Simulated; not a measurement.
Records of electronic-structure calculations.

### 1T-HgBr2 bilayer (AB) in a perpendicular field

The cell holds 6 atoms: 4 Br and 2 Hg. Cell: a = 3.977 Å, b = 3.977 Å, c = 27.172 Å, α = 90.0°, β = 90.0°, γ = 120.0°. Regions: layer 1: 1T-HgBr2, 3 atoms (2 Br and 1 Hg); layer 2: 1T-HgBr2, 3 atoms (2 Br and 1 Hg). Vacuum lies along c.

```
method                                        : plane-wave DFT, LDA, built-in PAW (and 3 further levels or steps)
program                                       : unnamed code
settings of one run                           : cutoff 420 eV, 18×18×1 k-mesh, smearing width 0.02585 eV, 2 layers, stack 1T-HgBr2 bilayer (AB)
cost                                          : 13 runs, 8.8 min in all on 4 threads of Arm Neoverse V2, shared host (the runs of this entry)
notes                                         : The program’s warnings: xc potential rough in thin density. Semilocal functionals give gaps that are too small, and excitons are not included. The field series itself is without spin-orbit coupling.
gap without field                             : 1.76 eV
ionisation energy, upper face                 : 6.92 eV
electron affinity, upper face                 : 5.15 eV
equivalent conductor thickness, atoms held    : 9.57 Å
equivalent conductor thickness, atoms relaxed : 10.0 Å
```

The induced dipole equals that of a perfect conductor 9.57 Å thick, while the outer atoms lie 9.17 Å apart; an out-of-plane ε follows only once a thickness t is chosen, by 1 − 1/ε = 9.57 Å / t. The gap goes from 1.76 eV to 1.61 eV at -0.25 V/Å.

[Logs are printed without paths, hosts, clocks, repeated set-up lines and the standing remarks that a program may print on its own settings, such as how far it seeks lower states.]

[Hosts, paths, dates, database ids (printed as entryN), source tags and the programs' standing remarks are cut or masked in the printed files.]

[Maps of the electrostatic potential energy from the program leave out the sawtooth potential of an applied field or a dipole correction, so their vacuum need not be flat; planar profiles and work functions include it.]
